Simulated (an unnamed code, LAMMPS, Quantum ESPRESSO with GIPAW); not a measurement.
# NMR parameters of a model of borosilicate glass, Si7B4K2Li2O22

Wanted: shifts and quadrupolar couplings for each kind of site, and the spectra that follow. The system is a borosilicate glass of 37 atoms, Si7B4K2Li2O22.

This is a report of a sequence of runs, with most program output left out.

## 1. A classical quench

A disordered network takes many picoseconds of dynamics to form, which is cheap only with a classical potential.

7 SiO2, 2 B2O3, 1 Li2O and 1 K2O are placed at random in a cube, melted at 3000 K and cooled at 100 K/ps under a pair potential with partial charges, then annealed from 600 K and put through a short minimisation. The parameters are a working set for making starting structures, not a validated force field for this composition.

File glass.data:

```
glass

37 atoms
5 atom types

0 8.0952 xlo xhi
0 8.0952 ylo yhi
0 8.0952 zlo zhi

Masses

1 28.085 # Si
2 10.810 # B
3 6.940 # Li
4 39.098 # K
5 15.999 # O

Atoms # charge

1 1 1.8900 8.0323 1.2687 7.4794
2 1 1.8900 2.7925 2.4010 0.5518
3 1 1.8900 7.4792 0.0976 4.2791
4 1 1.8900 5.5522 3.8518 2.7207
5 1 1.8900 0.8198 4.4781 5.6382
6 1 1.8900 7.1692 4.3177 6.8021
7 1 1.8900 6.8578 1.0175 0.9893
8 2 1.4175 2.6444 7.5153 7.8891
9 2 1.4175 1.0696 2.1279 0.9149
10 2 1.4175 5.0103 6.0640 1.6483
11 2 1.4175 2.2023 0.5476 6.2972
12 3 0.4725 4.0257 7.9027 6.6207
13 3 0.4725 1.1646 5.2254 3.3919
14 4 0.4725 2.4689 6.3607 4.3552
15 4 0.4725 3.1590 8.0104 4.0464
16 5 -0.9450 4.6607 2.3081 6.9166
17 5 -0.9450 7.2955 5.5494 4.7998
18 5 -0.9450 6.7882 6.6853 3.0542
19 5 -0.9450 5.7224 5.6037 7.7542
20 5 -0.9450 7.9666 7.4912 0.3225
21 5 -0.9450 1.0875 5.7549 8.0659
22 5 -0.9450 5.8316 4.4717 4.8141
23 5 -0.9450 7.3264 3.6736 3.3072
24 5 -0.9450 3.3957 3.7846 3.2913
[... 10 lines left out ...]
35 5 -0.9450 5.6503 2.3880 0.3274
36 5 -0.9450 4.3488 1.4131 2.7031
37 5 -0.9450 1.5196 4.3066 1.0869
```

File in.glass:

```
units metal
atom_style charge
boundary p p p
read_data glass.data
pair_style hybrid/overlay coul/dsf 0.25 8.0 buck 7.0 pedone 4.0
pair_coeff * * coul/dsf
pair_coeff 1 1 pedone 0.0 1.0 1.0 20.0 # short-range wall
pair_coeff 1 2 buck 337.7 0.29 0.0 # Si-B
pair_coeff 1 2 pedone 0.0 1.0 1.0 20.0 # short-range wall
pair_coeff 1 3 pedone 0.0 1.0 1.0 20.0 # short-range wall
pair_coeff 1 4 pedone 0.0 1.0 1.0 20.0 # short-range wall
pair_coeff 1 5 buck 50306.1 0.161 46.2978 # Si-O
pair_coeff 1 5 pedone 0.0 1.0 1.0 0.3 # short-range wall
pair_coeff 2 2 buck 484.4 0.35 0.0 # B-B
pair_coeff 2 2 pedone 0.0 1.0 1.0 20.0 # short-range wall
pair_coeff 2 3 pedone 0.0 1.0 1.0 20.0 # short-range wall
pair_coeff 2 4 pedone 0.0 1.0 1.0 20.0 # short-range wall
pair_coeff 2 5 buck 206941.81 0.124 35.0018 # B-O
pair_coeff 2 5 pedone 0.0 1.0 1.0 0.3 # short-range wall
pair_coeff 3 3 pedone 0.0 1.0 1.0 20.0 # short-range wall
pair_coeff 3 4 pedone 0.0 1.0 1.0 20.0 # short-range wall
pair_coeff 3 5 buck 41051.94 0.151 0.0 # Li-O
pair_coeff 3 5 pedone 0.0 1.0 1.0 0.3 # short-range wall
pair_coeff 4 4 pedone 0.0 1.0 1.0 20.0 # short-range wall
pair_coeff 4 5 buck 2284.77 0.29 0.0 # K-O
pair_coeff 4 5 pedone 0.0 1.0 1.0 0.3 # short-range wall
pair_coeff 5 5 buck 9022.79 0.265 85.0921 # O-O
pair_coeff 5 5 pedone 0.0 1.0 1.0 30.0 # short-range wall
neigh_modify every 1 delay 0 check yes one 4000
minimize 1e-6 1e-6 300 3000
reset_timestep 0
timestep 0.001
velocity all create 3000 4050 mom yes rot yes
thermo_style custom step temp pe press vol density
thermo 5000
fix 1 all nvt temp 3000 3000 0.1
run 20000
unfix 1
timestep 0.002
thermo 1125
dump 1 all custom 2700 quench.dump id type xs ys zs
dump_modify 1 sort id
fix 2 all nvt temp 3000 300 0.1
run 13500
unfix 2
undump 1
thermo 2500
fix 3 all nvt temp 600 300 0.1
run 15000
unfix 3

minimize 1e-10 1e-8 2000 20000
write_dump all custom final.dump id type xs ys zs modify sort id
```

Command:

```
$ lmp -in in.glass -log none -nocite
```

## 2. Relaxation by DFT

Shieldings move by ppm for hundredths of an ångström, so the atoms must first be relaxed by DFT. Cell and atoms are free.

This step: DFT, PBE, plane waves, PAW, scalar-relativistic, relaxation; PAW set soft_1 (unnamed code).

File input.yaml:

```yaml
crystal:
  lattice:
    - [8.0952, 0.0, 0.0]
    - [0.0, 8.0952, 0.0]
    - [0.0, 0.0, 8.0952]
  atoms:
    - { symbol: Si, position: [0.009822, 0.185621, 0.785729] }
    - { symbol: Si, position: [0.749406, 0.755378, 0.483879] }
    - { symbol: Si, position: [0.855635, 0.367779, 0.478779] }
    - { symbol: Si, position: [0.044602, 0.23088, 0.171084] }
    - { symbol: Si, position: [0.389122, 0.163582, 0.683307] }
    - { symbol: Si, position: [0.686519, 0.950087, 0.820062] }
    - { symbol: Si, position: [0.312266, 0.716618, 0.252741] }
    - { symbol: B, position: [0.565106, 0.181285, 0.378717] }
[... 25 atom lines left out ...]
    - { symbol: O, position: [0.599335, 0.067976, 0.240956] }
    - { symbol: O, position: [0.861591, 0.047994, 0.789741] }
    - { symbol: O, position: [0.00082, 0.260579, 0.97576] }
    - { symbol: O, position: [0.4395, 0.115212, 0.493216] }
  symmetry: { detect: false }
kpoints:
  mp_grid: { grid: [2, 2, 2] }
scf:
  occupations: { method: fermi_dirac, width: 0.05 }
hamiltonian:
  xc: pbe
  pseudopotentials: { kind: paw, paw: { folder: soft_1 } }
output:
  forces: true
  stress: true
relax:
  f_tol: 0.04
  max_steps: 160
  escape_saddle: false
  cell: { stress_tol: 0.4, fix: [] }
```

Command:

```
$ dft run input.yaml --threads 4 --pin off --max-ram 14336MiB --backend cpu --events-out ev --progress --plain --runs-dir out
```

Wall time 3.2 min (4 threads of Arm Neoverse V1, shared host); peak memory 1.9 GiB; 12 min of CPU time.

The steps of the relaxation:

```
step  energy less that of the first step (eV)  largest force component (eV/Å)  pressure (GPa)  volume (Å³)
   1                                   0.0000                          3.3892           -3.58       530.50
   2                                  -1.7291                          2.1758           -1.70       517.82
   3                                  -2.5484                          0.9257            0.72       498.51
   4                                  -2.7524                          0.3709            0.39       496.07
   5                                  -2.8359                          0.2745            0.10       493.44
   6                                  -2.8825                          0.1856           -0.11       490.34
   7                                  -2.8959                          0.1311           -0.09       490.03
   8                                  -2.9053                          0.0811           -0.04       489.66
   9                                  -2.9089                          0.0792            0.03       489.39
  10                                  -2.9114                          0.0782            0.03       489.34
  11                                  -2.9140                          0.0737           -0.01       489.19
  12                                  -2.9181                          0.0612           -0.05       488.79
  13                                  -2.9224                          0.0701           -0.07       488.26
  14                                  -2.9265                          0.0642           -0.04       487.92
  15                                  -2.9301                          0.0479            0.00       487.49
  16                                  -2.9319                          0.0444           -0.01       487.24
  17                                  -2.9331                          0.0283           -0.01       487.03
 18*                                  -2.8911                          0.0283           -0.19       487.03
```

Relaxation steps marked * repeat the geometry before them on a plane-wave basis chosen anew for their cell, so energy and pressure can jump there.

```
     cell as run  before  after  change
           a (Å)   8.095  8.011  -1.0 %
           b (Å)   8.095  7.998  -1.2 %
           c (Å)   8.095  7.611  -6.0 %
           α (°)   90.00  88.19  -2.0 %
           β (°)   90.00  87.82  -2.4 %
           γ (°)   90.00  89.36  -0.7 %
volume (Å³/atom)   14.34  13.16  -8.2 %
```

The atoms that moved most (Å, as changes of fractional coordinates times the final cell):

```
atom      dx      dy      dz  length
 O19  -0.332  -0.201   0.060   0.393
 O17  -0.043   0.108  -0.355   0.373
 K13  -0.032  -0.266  -0.102   0.286
 O22   0.184  -0.172   0.113   0.276
 O21  -0.148  -0.014  -0.229   0.273
 O27  -0.030   0.221  -0.133   0.260
 O30   0.138  -0.046   0.208   0.254
 O28  -0.102   0.015   0.229   0.251
```

The relaxed structure:

```xyz
37
Lattice="8.0098 0.0436 0.1481 0.0436 7.9971 0.1225 0.1481 0.1225 7.6081" Properties=species:S:1:pos:R:3 pbc="T T T"
Si    0.2972    1.5509    5.9958
Si    6.2295    6.1088    3.9843
Si    6.8867    3.0010    3.7815
Si    0.4091    1.9352    1.3370
Si    3.3531    1.5909    5.3670
Si    5.7789    7.7511    6.5752
Si    2.4708    5.7197    2.0453
B     4.5273    1.5279    2.8981
B     4.8551    7.2298    1.6504
B     0.2393    7.1788    2.4117
B     2.8875    3.0873    1.6294
K     5.4181    4.2480    7.4410
K     1.7477    5.3101    5.9275
Li    3.1989    0.5765    0.5724
Li    3.9249    4.0653    4.0102
O     6.2518    4.4632    4.1757
O     0.9847    6.3558    1.6218
O     4.0507    2.9050    2.3060
O     2.6684    5.3578    3.5666
O     3.4573    6.7921    1.2894
O     2.5315    4.3108    1.1037
O     5.6843    6.9395    0.4260
O     2.0598    1.9850    1.3584
O     5.6261    6.5627    5.4427
O     5.7546    1.8772    3.6837
O     4.4163    0.7485    6.3899
O     7.7493    3.1577    2.3863
O     5.3244    6.3810    2.7151
O     7.7153    6.7557    3.7563
O     1.8386    1.0091    5.9094
O     3.5160    3.1554    5.6316
O     7.9945    0.5342    2.0697
O     7.9772    2.6804    4.9738
O     4.7692    0.6738    1.7651
O     7.2073    0.4072    6.1235
O     0.0632    2.3644    7.4164
O     3.5161    1.0504    3.8389
```

## 3. Field gradients

Nuclei with spin above ½ feel the field gradient, which sets the width and offset of their lines. It is a ground-state property, so one SCF run gives it.

This step: DFT, PBE, plane waves, PAW, scalar-relativistic, field gradients; PAW set soft_1, on the relaxed atoms.

File input.yaml:

```yaml
crystal:
  lattice:
    - [8.00980608, 0.0435848, 0.14812097]
    - [0.0435848, 7.9970653, 0.12245373]
    - [0.14812097, 0.12245373, 7.60807416]
  atoms:
    - { symbol: Si, position: [0.0216037, 0.18179804, 0.78474234] }
    - { symbol: Si, position: [0.76445319, 0.75210604, 0.49670707] }
[... 29 atom lines left out ...]
    - { symbol: O, position: [0.99311979, 0.05753498, 0.25178432] }
    - { symbol: O, position: [0.98254388, 0.32017466, 0.62946582] }
    - { symbol: O, position: [0.59094453, 0.0776833, 0.21925032] }
    - { symbol: O, position: [0.88506993, 0.03403845, 0.78709] }
    - { symbol: O, position: [-0.01158957, 0.28085633, 0.97051349] }
    - { symbol: O, position: [0.42917775, 0.12144307, 0.49427204] }
  symmetry: { detect: false }
kpoints:
  mp_grid: { grid: [2, 2, 2] }
scf:
  occupations: { method: fixed }
hamiltonian:
  xc: pbe
  pseudopotentials: { kind: paw, frozen_core: stored, paw: { folder: soft_1 } }
output:
  forces: true
  stress: true
  efg:
    quadrupole_moments_barn: { B: 0.04059, K: 0.0603, Li: -0.0401, O: -0.02558 }
  write_density: true
  write_potential: true
  elf: true
  volumetric_format: npy
```

The job ended after 22 s (4 threads; peak memory 1.7 GiB; 80 s of CPU time).

The largest coupling is 7.3 MHz, on O34 (bridging B-O-B).

## 4. The SCF step for GIPAW

gipaw.x reads the ground state of pw.x, so the SCF is repeated there with files that carry the core reconstruction and a tight threshold. One k-point at (¼, ¼, ¼) stands for the zone, which converges faster than Γ at the same cost.

A patched development version of Quantum ESPRESSO. The PAW files were made with ld1.x from the pslibrary 1.0.0 recipes, with GIPAW reconstruction switched on.

File scf.in:

```
&control
  calculation = 'scf'
  prefix = 'x'
  outdir = './tmp/'
  pseudo_dir = './'
/
&system
  ibrav = 0
  nat = 37
  ntyp = 5
  ecutwfc = 50
  ecutrho = 330
  nbnd = 98
  nosym = .true.
/
&electrons
  conv_thr = 1.0d-09
  mixing_beta = 0.7
  electron_maxstep = 100
/
ATOMIC_SPECIES
  Si 28.085 Si.pbe-n-kjpaw_psl.1.0.0-gipaw.UPF
  B 10.810 B.pbe-n-kjpaw_psl.1.0.0-gipaw.UPF
  K 39.098 K.pbe-spn-kjpaw_psl.1.0.0-gipaw.UPF
  Li 6.940 Li.pbe-sl-kjpaw_psl.1.0.0-gipaw.UPF
  O 15.999 O.pbe-n-kjpaw_psl.1.0.0-gipaw.UPF
CELL_PARAMETERS angstrom
  8.00980608 0.04358480 0.14812097
  0.04358480 7.99706530 0.12245373
  0.14812097 0.12245373 7.60807416
ATOMIC_POSITIONS crystal
  Si 0.02160370 0.18179804 0.78474234
  Si 0.76445319 0.75210604 0.49670707
  Si 0.84902539 0.36336845 0.47465810
  Si 0.04660999 0.23912009 0.17098428
  Si 0.40476295 0.18609492 0.69456431
  Si 0.70084745 0.95262917 0.83526631
  Si 0.29995937 0.70973783 0.25157515
  B 0.55743533 0.18239379 0.36713694
[... 25 atom lines left out ...]
  O 0.59094453 0.07768330 0.21925032
  O 0.88506993 0.03403845 0.78709000
  O -0.01158957 0.28085633 0.97051349
  O 0.42917775 0.12144307 0.49427204
K_POINTS crystal
  1
  0.25 0.25 0.25 1
```

Command:

```
$ mpirun -np 4 pw.x -in scf.in > scf.out
```

## 5. Magnetic response

A weak, long-wave magnetic field induces currents, and the field that they make at each nucleus is its shielding.

File nmr.in:

```
&inputgipaw
  job = 'nmr'
  prefix = 'x'
  tmp_dir = './tmp/'
  restart_mode = 'from_scratch'
  verbosity = 'low'
  q_gipaw = 0.01
  spline_ps = .true.
  conv_threshold = 1.0d-12
  use_nmr_macroscopic_shape = .false.
  pawproj(1) = .true.
  pawproj(2) = .true.
  pawproj(3) = .true.
  pawproj(4) = .true.
  pawproj(5) = .true.
/
```

Command:

```
$ mpirun -np 4 gipaw.x -in nmr.in > nmr.out
```

This build of gipaw.x prints that it isn't audited and that its numbers are no references by themselves.

The f-sum rule, a check on cutoff and mesh, is missed by at most 0.035 electrons on its diagonal, or 9.4e-4 an atom. Its off-diagonal terms don't vanish on a single k-point.

(Continued in part 2 of 2.)

[Logs are printed without paths, hosts, clocks, repeated set-up lines and the standing remarks that a program may print on its own settings, such as how far it seeks lower states.]

[Hosts, paths, dates, database ids (printed as entryN), source tags and the programs' standing remarks are cut or masked in the printed files.]

[Where a shifted k mesh is named, it is that of the shielding runs; field gradients and relaxations by the unnamed code can have run on the unshifted mesh.]

[This study's Quantum ESPRESSO runs used a patched development version (8.0dev).]
